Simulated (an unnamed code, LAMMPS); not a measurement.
# Molecular dynamics of aqueous Li+ and Br-, 4.3 mol of salt per kg of water at 280 K (202 atoms), part 3 of 3

Aim: follow aqueous Li+ and Br-, 4.3 mol of salt per kg of water at 280 K (202 atoms) for a short time with forces from DFT, then look at structure and electrons in the last frame.

unnamed code; Kohn-Sham DFT, PBE+D4, PAW (set soft_2), plane waves.

The cell: 64 O, 128 H, 5 Li and 5 Br. The network of contacts between molecules at the start is that of the classical potential that made the cell. The density was typed from a rule of thumb and may lie off the real one at this temperature. Only the Γ point is sampled, in a cell whose shortest periodic width is 13 Å.

So far. Step 4 (Dynamics at 280 K): Over the second half of 80 fs the temperature averages 289 K with swings of 12 K r.m.s. The conserved energy stays within 0.12 meV/atom, peak to peak. From first frame to last H has the largest mean square displacement, 0.27 Å² at the end; the farthest move is 1.38 Å. The run spans 0.08 ps, too short for its means to be equilibrium values.

## Step 6: Single point at the last frame

The last frame is solved again with fuller output, to read the electronic structure of a thermally displaced geometry.

Input file input.yaml:

```yaml
crystal:
  lattice:
    - [12.84699, 0.0, 0.0]
    - [0.0, 12.84699, 0.0]
    - [0.0, 0.0, 12.84699]
  atoms:
    - { symbol: O, position: [0.81435, 0.52199, 0.83323] }
    - { symbol: H, position: [0.77515, 0.45932, 0.85061] }
    - { symbol: H, position: [0.76796, 0.57787, 0.82824] }
    - { symbol: O, position: [0.90407, 0.13075, 0.76775] }
    - { symbol: H, position: [0.97722, 0.13637, 0.80114] }
    - { symbol: H, position: [0.85123, 0.18093, 0.79552] }
    - { symbol: O, position: [0.09539, 0.89192, 0.37421] }
    - { symbol: H, position: [0.11031, 0.89914, 0.45238] }
    - { symbol: H, position: [0.14299, 0.8408, 0.34571] }
    - { symbol: O, position: [0.05626, 0.68932, 0.12469] }
    - { symbol: H, position: [0.10933, 0.72304, 0.16734] }
    - { symbol: H, position: [0.01025, 0.657, 0.18106] }
    - { symbol: O, position: [0.50414, 0.63904, 0.59599] }
    - { symbol: H, position: [0.46175, 0.69593, 0.62086] }
    - { symbol: H, position: [0.48371, 0.57745, 0.63816] }
    - { symbol: O, position: [0.15341, 0.33832, 0.02988] }
    - { symbol: H, position: [0.11627, 0.31763, 0.09162] }
    - { symbol: H, position: [0.17545, 0.41161, 0.03175] }
    - { symbol: O, position: [0.07765, 0.61967, 0.42757] }
    - { symbol: H, position: [0.02622, 0.60356, 0.37608] }
    - { symbol: H, position: [0.1318, 0.65349, 0.3895] }
    - { symbol: O, position: [0.17535, 0.23923, 0.7062] }
    - { symbol: H, position: [0.16639, 0.19187, 0.64712] }
    - { symbol: H, position: [0.16592, 0.2037, 0.77156] }
    - { symbol: O, position: [0.57474, 0.36663, 0.43948] }
    - { symbol: H, position: [0.61129, 0.41162, 0.48859] }
    - { symbol: H, position: [0.50907, 0.39892, 0.4225] }
    - { symbol: O, position: [0.73554, 0.47022, 0.51601] }
    - { symbol: H, position: [0.77809, 0.42737, 0.56513] }
    - { symbol: H, position: [0.76904, 0.4847, 0.45069] }
    - { symbol: O, position: [0.14725, 0.94138, 0.58085] }
    - { symbol: H, position: [0.09703, 0.93902, 0.63716] }
    [... 164 atom lines left out ...]
    - { symbol: Li, position: [0.72811, 0.79789, 0.44615] }
    - { symbol: Br, position: [0.36634, 0.85093, 0.68977] }
    - { symbol: Br, position: [0.27855, 0.72742, 0.28136] }
    - { symbol: Br, position: [0.32353, 0.38682, 0.37278] }
    - { symbol: Br, position: [0.68293, 0.2921, 0.81519] }
    - { symbol: Br, position: [0.86035, 0.58649, 0.29219] }
kpoints:
  mp_grid: { grid: [1, 1, 1] }
hamiltonian:
  xc: pbe
  dispersion: d4
scf:
  occupations: { method: fixed }
output:
  forces: true
  stress: true
  populations: true
  dos:
    method: { smearing: { sigma: 0.1 } }
    de: 0.1
    projected: { site_lists: { Br: [Br], H: [H], Li: [Li], O: [O] } }
  eigenvalues: true
  write_density: true
  write_potential: true
  volumetric_format: npy
```

The run is started by

```console
dft run input.yaml --threads 4 --pin off --max-ram 8192MiB --backend cpu --events-out ev --progress --plain --runs-dir out
```

Numbers of over 12 decimals in the logs are rounded to 6 here.

Output:

```text
[...]
Crystal: 202 atoms, lattice volume = 2120.333 Å³
Basis set: ecut = 420 eV, 41395 PW (Γ), exchange–correlation on 180×180×180 points (8 copies of the dense FFT grid, shifted against one another)
Bands: 483, of which v1, the nominal top of the filled ones, is band 281 counted from 1 (280 counted from 0)
Symmetry: 1 space group operations
[...]
k-points: 1
[...]
SCF iter   1: F=—  HF=-53338.687753 eV  |F-HF|=—  |Δ(HF+E_count)|=         —  Δρ=2.81e-3  dr2=2.46e-1  ethr=1.77e-3  ⟨swp⟩=5.0  Hψ=1746  notcnv=0  defer=199
[...]
SCF iter   9: F=-53338.507438 eV  HF=-53338.507438 eV  |F-HF|=8.40e-9  |Δ(HF+E_count)|=   3.96e-9  Δρ=1.01e-6  dr2=1.76e-8  ethr=1.78e-11  ⟨swp⟩=22.0  Hψ=5166  notcnv=0
[...]
SCF 1 converged in 9 iterations: F = -53338.507438 eV  dr2 = 1.76e-8
[...]
WARN: The input density's exchange-correlation potential varies sharply where the density is thin. Do not read a vacuum level from v_tot or v_xc, or from such a field of the output density. On a cell that repeats whose density bears no net charge and no dipole along the vacuum's axis use v_es (v_loc + v_h of the components); [...]
SCF converged after 9 iterations
Free energy (F): -53338.507438 eV
[...]
Internal energy: -53338.507438 eV  (E = F + TS)
E sigma→0 (E₀):  -53338.507438 eV
Fermi energy:    -1.704194 eV
[...]
--- Forces (eV/Å), atoms counted from 1 ---
  atom   1  O      1.71019801    -1.67663448     0.07796552
  atom   2  H     -0.22620934     0.08523477     0.03494425
  atom   3  H     -1.41941898     1.61271603    -0.21512481
  atom   4  O      0.61607477     0.13314927    -0.05235982
  atom   5  H     -1.52489065     0.24185045     0.02901829
  atom   6  H      1.06901905    -0.60603688     0.04448334
  atom   7  O      0.00668108     0.96700234     1.19274066
  atom   8  H     -0.11634766    -0.27786444    -1.51581957
  atom   9  H      0.39831815    -0.43068440     0.12731920
  atom  10  O     -1.42690080    -0.55575656     1.29012223
  atom  11  H      0.47689110    -0.09089234     0.02246766
  atom  12  H      0.65886995     0.48785399    -0.98636083
  atom  13  O      0.02844445    -0.46286780     0.27985603
  atom  14  H     -0.40055853     0.34488615     0.20708761
[...]
atom 201  Br     0.24913323    -0.09586005    -0.31701242
  atom 202  Br     0.14293901    -0.10526271    -0.27753883
  max |Σ_I F_I| component: 3.89e-5 eV/Å
--- Stress (GPa, compression-positive) ---
        0.388235      -0.281758       0.198472
       -0.281759       0.394055       0.131126
        0.198472       0.131127       0.347361
  P = ⅓ Tr σ = 0.3766 GPa (3.766 kbar)
--- Band table (eV) ---
[...]
--- Löwdin populations: 202 sites ---
  site symbol       q [e]
     0      O      6.7295
     1      H      0.6201
     2      H      0.5873
[...]
201     Br      7.5504
  spilling = 0.010524 (of n_electrons = 562.000000)
```

It took 60 s on 4 threads of Arm Neoverse V1, shared host; peak memory 3 GiB.

The program notes that the exchange-correlation potential is rough where the density is thin.

The run gave:

| Quantity | Value |
| --- | --- |
| free energy | -53338.5074 eV |
| free energy per atom | -264.0520 eV/atom |
| SCF cycles | 9 |
| pressure | 0.3766 GPa |
| r.m.s. force component | 0.6401 eV/Å |
| longest force | 2.706 eV/Å |
| Fermi energy | -1.704 eV |
| gap (highest filled to lowest empty level) | 4.085 eV |
| spilling of the projection | 0.01052 |

Neighbours are counted within 1.21 Å (H-O), 2.58 Å (O-Li), 3.23 Å (Br-Li), the cutoffs taken from the dynamics.

Length of the force by element and coordination:

```
element  coordination  atoms  mean length of the force (eV/Å)  spread   least   most
     Br           all      5                            0.452   0.137   0.291  0.634
     Br             0      3                            0.345  0.0517   0.291  0.414
     Br             1      2                            0.612  0.0223   0.589  0.634
      H           all    128                            0.863   0.409  0.0445   2.16
     Li           all      5                            0.519   0.173   0.335  0.752
     Li             4      4                            0.533   0.191   0.335  0.752
     Li             5      1                            0.465       0   0.465  0.465
      O           all     64                             1.31   0.542   0.316   2.71
      O             2     46                             1.28   0.564   0.316   2.71
      O             3     17                             1.41   0.480   0.494   2.40
      O             4      1                             1.18       0    1.18   1.18
```

Löwdin charges by element and coordination (they lack the spilled electrons, 0.029 e an atom on average):

```
element  coordination  atoms  mean charge (e)  spread   least    most
     Br           all      5           -0.529  0.0236  -0.550  -0.484
     Br             0      3           -0.522  0.0279  -0.550  -0.484
     Br             1      2           -0.540   0.005  -0.545  -0.535
      H           all    128            0.388  0.0139   0.340   0.423
     Li           all      5            0.768  0.0219   0.726   0.787
     Li             4      4            0.767  0.0244   0.726   0.787
     Li             5      1            0.771       0   0.771   0.771
      O           all     64           -0.701  0.0299  -0.766  -0.640
      O             2     46           -0.687  0.0208  -0.728  -0.640
      O             3     17           -0.737   0.017  -0.766  -0.701
      O             4      1           -0.748       0  -0.748  -0.748
```

Density of states as counts of states in windows of 1 eV (from the Fermi level), total and the larger projections:

```
from (eV)  to (eV)  total   O p   H s  Br p
      -18      -17    4.0   0.1   0.8   0.0
      -17      -14    0.0   0.0   0.0   0.0
      -14      -13    2.0   0.0   0.1   0.0
      -13      -12    7.9   0.0   0.3   0.0
      -12      -11    0.1   0.0   0.0   0.0
      -11       -9    0.0   0.0   0.0   0.0
       -9       -8   10.3   7.1   3.0   0.0
       -8       -7   61.2  42.3  17.6   0.2
       -7       -6   56.2  39.2  16.0   0.1
       -6       -5    1.2   0.9   0.2   0.0
       -5       -4   35.3  27.4   3.5   0.2
       -4       -3   56.2  45.9   3.6   0.4
       -3       -2   41.1  36.1   1.4   0.5
       -2       -1   91.8  84.3   0.6   5.6
       -1        0   59.1  38.1   0.6  19.7
        0        1    1.6   0.2   0.0   1.4
        1        3    0.0   0.0   0.0   0.0
        3        4    0.1   0.0   0.1   0.0
        4        5    1.9   0.1   1.1   0.0
```

With fixed occupations the program's Fermi level is the highest filled level; weight inside the gap is the broadening of levels at its edges.

Between -26 and -18 eV lie 124 more states.

The levels nearest the highest filled one (over half full), pooled over k-points and spins:

```
level less the highest filled one (eV)  occupation
                                -0.311           2
                                -0.288           2
                                 -0.23           2
                                -0.192           2
                                -0.102           2
                                     0           2
                                  4.09           0
                                  5.14           0
                                  5.26           0
                                  5.38           0
                                  5.48           0
                                  5.59           0
```

Valence density in the ab plane at fractional z = 0.277, with atoms of H and O and Li and Br within 0.2 Å of it. It is the smooth field of the valence electrons, not physical close to the nuclei.

Values in e/Å³, 13 rows by 16 columns, each cell a mean:
```
0.1 0.1 0.2 0.1 0.0 0.0 0.0 0.5 0.6 0.1 0.1 0.0 0.0 0.4 3.3 1.5
0.0 0.1 0.1 0.0 0.1 0.0 0.0 0.0 0.0 0.2 0.9 0.3 0.0 0.0 0.1 0.1
0.0 0.0 0.1 0.3 0.7 0.5 0.1 0.0 0.0 0.2 1.1 0.3 0.0 0.0 0.0 0.0
0.0 0.0 0.1 0.6 0.8 0.9 0.1 0.0 0.0 0.0 0.0 0.0 0.0 0.1 0.1 0.0
0.0 0.0 0.0 0.2 0.5 0.3 0.1 0.1 0.0 0.0 0.0 0.0 0.2 0.8 0.7 0.2
0.0 0.0 0.0 0.0 0.0 0.0 2.0 1.1 0.1 0.0 0.0 0.0 0.3 0.9 0.9 0.3
0.0 0.0 0.0 0.0 0.0 0.1 0.1 0.0 0.0 0.0 0.0 0.0 0.1 0.2 0.3 0.1
0.1 0.0 0.0 0.0 0.1 0.2 0.1 0.0 0.0 0.0 0.0 0.1 0.1 0.0 0.4 0.8
0.5 0.3 0.6 0.2 0.1 0.2 0.1 0.3 0.1 0.0 0.5 2.4 1.1 0.1 1.2 2.1
0.2 1.8 4.1 0.5 0.0 0.0 0.1 0.5 0.3 0.0 0.4 2.2 0.6 0.0 0.1 0.2
0.0 0.4 1.0 0.1 0.0 0.0 0.0 0.1 0.1 0.0 0.0 0.1 0.1 0.0 0.0 0.0
0.0 0.1 0.5 0.4 0.0 0.0 0.0 0.0 0.0 0.0 0.2 0.2 0.1 0.1 0.1 0.0
0.1 0.1 1.2 0.8 0.1 0.0 0.1 0.7 0.8 0.1 0.1 0.1 0.0 0.3 1.9 0.9
```
Columns run along a (12.8 Å), rows up along b (12.8 Å). Atoms in or near the plane, at fractional coordinates: H at (0.46, 0.29), H at (0.46, 0.99), O at (0.13, 0.26), H at (0.13, 0.18), O at (0.91, 0.98), H at (0.16, 0.99), H at (0.77, 0.33), Li at (0.42, 0.56), Br at (0.28, 0.73), Br at (0.86, 0.59).

Electrostatic potential energy in the ab plane at fractional z = 0.277, with atoms of H and O and Li and Br within 0.2 Å of it. With pseudopotentials it is smooth inside the atoms' cores, unlike the true potential.

Ten even steps from '0' (-37 eV) to '9' (5 eV), each cell a mean:
```
7999974799999999745789999999999930026
9999999999999999999999889999999985589
9999999999999999999999888899999999999
9999999999999999999999853699999999999
9999999987558999999999941699999999999
9999999950001799999999987899999999999
9999999940000799999999999999999999999
9999999984115899999999999999999878999
9999999999889988899999999999985212799
9999999999999863479999999999970000389
9999999999999841168999999999983000599
9999999999999886789999999999999878999
9999999999999999999999999999999999988
8999999999999999999999999999999999846
8999999999998999999999999999889998536
6799999999999999888999999745218997204
2598435789999999516999998200468999766
8895000799999999757999999634899999998
9997205899999999999999999999999999999
9999417999999999999999999999989999999
9999889999999999999999999999999999999
9999997899999999999999999999999999999
9999963589999999988899989999999988899
8999941589999999723689999999999952257
```
Columns run along a (12.8 Å; values clipped at the 3rd and 97th percentile), rows up along b (12.8 Å). Atoms in or near the plane, at fractional coordinates: H at (0.46, 0.29), H at (0.46, 0.99), O at (0.13, 0.26), H at (0.13, 0.18), O at (0.91, 0.98), H at (0.16, 0.99), H at (0.77, 0.33), Li at (0.42, 0.56), Br at (0.28, 0.73), Br at (0.86, 0.59).

Mean Löwdin charges: Br -0.53, H +0.39, Li +0.77, O -0.70 e (they miss 1.1 % of the electrons, so they add up to more than the cell's charge). The largest share in the top eV of filled states is O p (64 % of the projected weight), and in the lowest eV of empty states H s (62 % of the projected weight).

The surroundings of Li196, one of the 5 Li atoms, nearest first, numbered as they follow in the input and with coordinates relative to it.

```
 atom      x      y      z  distance (Å)  bonds  Löwdin charge (e)     Fx     Fy  Fz (eV/Å)
Li196   0.00   0.00   0.00          0.00      5               0.77   0.07   0.23      -0.40
 O163  -0.03  -0.03   1.90          1.90      3              -0.73  -1.22  -1.01       0.29
 O139   0.61  -1.91  -0.20          2.02      3              -0.73  -0.47   0.38      -0.86
 O142   1.56   1.33   0.12          2.06      3              -0.76  -0.27  -0.37      -0.18
   O1  -2.12  -0.03  -0.21          2.13      3              -0.73   1.71  -1.68       0.08
 H141   0.97  -2.03   0.69          2.35      1               0.40   0.59  -0.48       0.38
 O175   0.06   0.45  -2.35          2.40      4              -0.75  -0.57   1.03      -0.10
 H165   0.46   0.61   2.40          2.52      1               0.41   0.82   0.98       0.42
```

The column of bonds counts only the pairs H-O within 1.21 Å, O-Li within 2.58 Å, Br-Li within 3.23 Å; other neighbours, such as metal atoms beside each other in a compound, aren't counted, and periodic images can show an atom twice.

## Step 7: What came out

```yaml
mean_temperature_second_half: 288.8 K
temperature_swing_second_half: 11.64 K
slope_of_the_conserved_energy_against_time_by_least_squares: -0.0607 meV/atom/ps
free_energy_per_atom: -264.0520 eV/atom
pressure: 0.3766 GPa
r_m_s_force_component: 0.6401 eV/Å
spacing_of_highest_filled_and_lowest_empty_level: 4.085 eV
wall_time_of_the_3_dft_runs: 53 min
```

Over the second half of 80 fs the temperature averages 289 K with swings of 12 K r.m.s. The conserved energy stays within 0.12 meV/atom, peak to peak. The run spans 0.08 ps, too short for its means to be equilibrium values. Counting bonds as in the table, 60 % of Br atoms have 0, all H atoms have 1, 80 % of Li atoms have 4 and 72 % of O atoms have 2 bonded neighbours. The 64 water molecules hold 2.97 hydrogen bonds each to other water on average, with a mean O–O distance of 2.83 Å. The highest filled and lowest empty levels differ by 4.09 eV (at Γ alone); a semilocal functional tends to put such gaps too low. In a disordered cell it changes from sample to sample and from frame to frame.

**Limits.** The network of contacts between molecules at the start is that of the classical potential that made the cell; DFT moved the atoms only locally, and no bond changed. The program warns that the dispersion model switches its C6 values near this geometry, which can put artefacts into forces and pressure. The pressure of a single frame lacks the kinetic term, about 0.38 GPa here.

[Logs are printed without paths, hosts, clocks, repeated set-up lines and the standing remarks that a program may print on its own settings, such as how far it seeks lower states.]

[Hosts, paths, dates, database ids (printed as entryN), source tags and the programs' standing remarks are cut or masked in the printed files.]
